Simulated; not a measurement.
# A SrO/KF heterostructure: alignment and tunnelling, part 3 of 3

Is the second crystal in SrO/KF a barrier for electrons, for holes, or both? The lead is SrO rock salt(001) and the layer set into it KF rock salt(001), on a common net of side 3.677 Å (+0.0 % and -4.1 % against typed lattice constants near PBE's). Layer spacings come from each crystal relaxed along the normal on that net, and the joins take the mean spacing. The first steps treat the bulk crystals alone. LDA has lattice constants of its own, so the true strain differs.

LDA DFT, plane waves, PAW files (the session's first sound run).

So far. Step 12 (Aligning the bands): The valence offset is -2.95 eV. Inside the windows the averaged potential varies by 0.0048 eV at most, within the program's limit of 0.03 eV. By hand: the valence edge lies +5.501 eV from the mean potential in the first crystal and -1.360 eV in the second, and the means differ by +3.914 eV across the join, so the offset is (-1.360) − (+5.501) + (+3.914) = -2.946 eV. Step 14 (Relaxing the interfaces): The largest force component on a free atom ends at 0.0047 eV/Å.

## 15. T(E) with relaxed joins, stack SrO 7 / KF 5, barrier thickness 12.84 Å

This step: LDA DFT, plane waves, PAW files; ballistic transmission by layer matching, the first crystal as both leads.

T(E) again on the relaxed positions.

Input file input.yaml:

```yaml
crystal:
  lattice:
    - [3.677, 0.0, 0.0]
    - [0.0, 3.677, 0.0]
    - [0.0, 0.0, 30.3767989894]
  atoms:
    - { symbol: O, position: [0.0, 0.0, 0.0016043206] }
    - { symbol: Sr, position: [0.5, 0.5, 0.0007920211] }
    - { symbol: O, position: [0.5, 0.5, 0.0823103197] }
    - { symbol: Sr, position: [0.0, 0.0, 0.0823103197] }
    - { symbol: O, position: [0.0, 0.0, 0.1646206395] }
    - { symbol: Sr, position: [0.5, 0.5, 0.1646206395] }
    - { symbol: O, position: [0.5, 0.5, 0.2469309592] }
    - { symbol: Sr, position: [0.0, 0.0, 0.2469309592] }
    - { symbol: O, position: [0.0, 0.0, 0.3292412789] }
    - { symbol: Sr, position: [0.5, 0.5, 0.3292412789] }
    - { symbol: O, position: [0.5, 0.5, 0.4115515986] }
    - { symbol: Sr, position: [0.0, 0.0, 0.4115515986] }
    - { symbol: O, position: [0.0, 0.0, 0.4922575978] }
    - { symbol: Sr, position: [0.5, 0.5, 0.4930698973] }
    - { symbol: F, position: [0.5, 0.5, 0.5761032112] }
    - { symbol: K, position: [0.0, 0.0, 0.5780768656] }
    - { symbol: F, position: [0.0, 0.0, 0.6628618427] }
    - { symbol: K, position: [0.5, 0.5, 0.6621813881] }
    - { symbol: F, position: [0.5, 0.5, 0.7469309592] }
    - { symbol: K, position: [0.0, 0.0, 0.7469309592] }
    - { symbol: F, position: [0.0, 0.0, 0.8310000757] }
    - { symbol: K, position: [0.5, 0.5, 0.8316805303] }
    - { symbol: F, position: [0.5, 0.5, 0.9177587071] }
    - { symbol: K, position: [0.0, 0.0, 0.9157850528] }
kpoints:
  mp_grid: { grid: [8, 8, 1] }
scf:
  occupations: { method: fixed }
  max_iter: 120
hamiltonian:
  xc: lda
output:
  eigenvalues: true
  dos: null
  transmission:
    leads: [[6, 8]]
    kpoints: [[0.0, 0.0]]
    e_range: [-1.5, 5.0]
    de: 0.08
  write_potential: true
  write_density: true
  volumetric_format: npy
checkpoint:
  write: relaxed.run
  compress: false
  write_wavefunctions: false
```

Started as:

```sh
> dft run input.yaml --threads 4 --pin off --max-ram 10240MiB --backend cpu --events-out ev --progress --plain --runs-dir out
```

The job ended after 14 s (4 threads of Intel Xeon 6975P-C (Granite Rapids), shared host; peak memory 1.5 GiB).

This step gave:

```yaml
gap_on_the_k_mesh: 3.096 eV
potential_step_in_the_lower_lead: 8.8 meV
```

One spin. The transmission, mean over the listed wavevectors by energy, zero at the highest filled level on the SCF mesh:

| energy (eV) | transmission, mean over the listed wavevectors |
| --- | --- |
| -1.50 | 0 |
| -1.34 | 8.2e-6 |
| -1.18 | 2.1e-5 |
| -0.94 | 3.5e-5 |
| -0.78 | 4.3e-5 |
| -0.62 | 5.3e-5 |
| -0.46 | 6.9e-5 |
| -0.30 | 1.2e-4 |
| -0.06 | 4.2e-5 |
| 0.02 | 1.7e-5 |
| 0.10 | 0 |
| 0.26 | 0 |
| 0.42 | 0 |
| 0.58 | 0 |
| 0.74 | 0 |
| 0.98 | 0 |
| 1.14 | 0 |
| 1.30 | 0 |
| 1.46 | 0 |
| 1.62 | 0 |
| 1.86 | 0 |
| 2.02 | 0 |
| 2.18 | 0 |
| 2.34 | 0 |
| 2.50 | 0 |
| 2.74 | 0 |
| 2.90 | 0 |
| 3.06 | 1.9e-8 |
| 3.22 | 1.8e-7 |
| 3.38 | 5.6e-7 |
| 3.54 | 1.6e-6 |
| 3.78 | 7.9e-6 |
| 3.94 | 0.715 |
| 4.10 | 0.965 |
| 4.26 | 1.000 |
| 4.42 | 1.00 |
| 4.66 | 1.29 |
| 4.74 | 1.86 |
| 4.82 | 1.36 |
| 4.98 | 1.35 |

At the listed wavevectors the lead's channels close after +0.02 eV and open again at +3.06 eV (grid energies). At +3.26 eV, 0.2 eV over the upper of these grid energies, the mean transmission is 2.5e-7, and at -0.18 eV it is 1.1e-4. In the worse lead the potential repeats within 8.8 meV, which the program lets pass.

## 16. Band offsets on the relaxed joins

This step: Band offsets by the line-up of averaged potentials, LDA DFT, plane waves, PAW files.

The spacings at the joins set the interface dipole, so the alignment is repeated on the relaxed stack.

Input file align.yaml:

```yaml
offset:
  left: { bulk: { run: SrO.run }, window: [5.644, 10.645], period: 2.5003 }
  right: { bulk: { run: KF.run }, window: [21.175, 25.454], period: 2.5749 }
  interface: { run: relaxed.run, axis: 3 }
```

Started as:

```sh
> dft align-bands align.yaml -- --threads 4 --pin off
```

Elapsed: 0.08 s, on 4 threads.

Numbers from this step:

```
valence-band offset                            : -3.461 eV
conduction-band offset                         : -0.1323 eV
line-up of the mean potentials                 : 3.399 eV
climb of the potential across the left window  : -0.002527 eV
climb of the potential across the right window : -0.02700 eV
```

The valence offset is -3.46 eV. The program warns that the averaged potential varies by up to 0.087 eV inside a window, over its limit of 0.03 eV, so these middles are not quite bulk-like. By hand: the valence edge lies +5.501 eV from the mean potential in the first crystal and -1.360 eV in the second, and the means differ by +3.399 eV across the join, so the offset is (-1.360) − (+5.501) + (+3.399) = -3.461 eV.

## 17. A repeat with changed settings

This step: LDA DFT, plane waves, PAW files; ballistic transmission by layer matching, the first crystal as both leads; changed: output.transmission.kpoints = [[0, 0]], output.transmission.kmesh = [4, 4].

System of this step: SrO (7) / KF (1). The cell holds 16 atoms: 7 O, 7 Sr, 1 F and 1 K. Cell: a = 3.677 Å, b = 3.677 Å, c = 20.077 Å, α = 90.0°, β = 90.0°, γ = 90.0°. Regions: 0: SrO, 14 atoms (7 O and 7 Sr); 1: KF, 2 atoms (1 F and 1 K). The structure's axis is c.

The setting was drawn as a possible misstep, on purpose. Where the input is shown as a difference, that is against the step before, not the twin.

Input file input.yaml:

```yaml
crystal:
  lattice:
    - [3.677, 0.0, 0.0]
    - [0.0, 3.677, 0.0]
    - [0.0, 0.0, 20.0771744054]
  atoms:
    - { symbol: O, position: [0.0, 0.0, 0.0] }
    - { symbol: Sr, position: [0.5, 0.5, 0.0] }
    - { symbol: O, position: [0.5, 0.5, 0.1245356536] }
    - { symbol: Sr, position: [0.0, 0.0, 0.1245356536] }
    - { symbol: O, position: [0.0, 0.0, 0.2490713072] }
    - { symbol: Sr, position: [0.5, 0.5, 0.2490713072] }
    - { symbol: O, position: [0.5, 0.5, 0.3736069608] }
    - { symbol: Sr, position: [0.0, 0.0, 0.3736069608] }
    - { symbol: O, position: [0.0, 0.0, 0.4981426144] }
    - { symbol: Sr, position: [0.5, 0.5, 0.4981426144] }
    - { symbol: O, position: [0.5, 0.5, 0.622678268] }
    - { symbol: Sr, position: [0.0, 0.0, 0.622678268] }
    - { symbol: O, position: [0.0, 0.0, 0.7472139216] }
    - { symbol: Sr, position: [0.5, 0.5, 0.7472139216] }
    - { symbol: F, position: [0.5, 0.5, 0.8736069608] }
    - { symbol: K, position: [0.0, 0.0, 0.8736069608] }
kpoints:
  mp_grid: { grid: [8, 8, 1] }
scf:
  occupations: { method: fixed }
  max_iter: 120
hamiltonian:
  xc: lda
output:
  eigenvalues: true
  transmission:
    leads: [[6, 8]]
    kpoints: [[0, 0]]
    e_range: [-1.5, 5.0]
    de: 0.08
    kmesh: [4, 4]
  write_potential: true
  write_density: true
  volumetric_format: npy
```

Started as:

```sh
> dft run input.yaml --threads 4 --pin off --max-ram 10240MiB --backend cpu --events-out ev --progress --plain --runs-dir out
```

It took 0.08 s on 4 threads; peak memory 0.12 GiB.

The input was rejected at the start.

The program's message: “Error: inconsistent input (output.transmission.kmesh, output.transmission.kpoints): both name the wavevectors across the current: give one”

The change that led to it: output.transmission.kpoints = [[0, 0]] and output.transmission.kmesh = [4, 4].

## 18. What came out

```
valence-band offset (barrier less lead)    : -2.95 eV
conduction-band offset (barrier less lead) : 0.383 eV
valence-band offset, relaxed joins         : -3.46 eV
conduction-band offset, relaxed joins      : -0.132 eV
```

What this shows: On joins as laid the valence offset is -2.95 eV and the conduction offset +0.38 eV. The second crystal's gap straddles the lead's (type I), so it is a barrier for electrons and for holes. Relaxing the joins moves the cell's gap from 3.07 to 3.10 eV. The offsets join the lowest edges, whatever their valley, so carriers of one wavevector can meet a higher barrier. On relaxed joins the offsets are -3.46 and -0.13 eV, which changes the type of alignment. A semilocal functional narrows gaps, and that error enters the offsets. The transmission is the mean over the listed wavevectors alone, without spin-orbit coupling.

[Logs are printed without paths, hosts, clocks, repeated set-up lines and the standing remarks that a program may print on its own settings, such as how far it seeks lower states.]

[Hosts, paths, dates, database ids (printed as entryN), source tags and the programs' standing remarks are cut or masked in the printed files.]
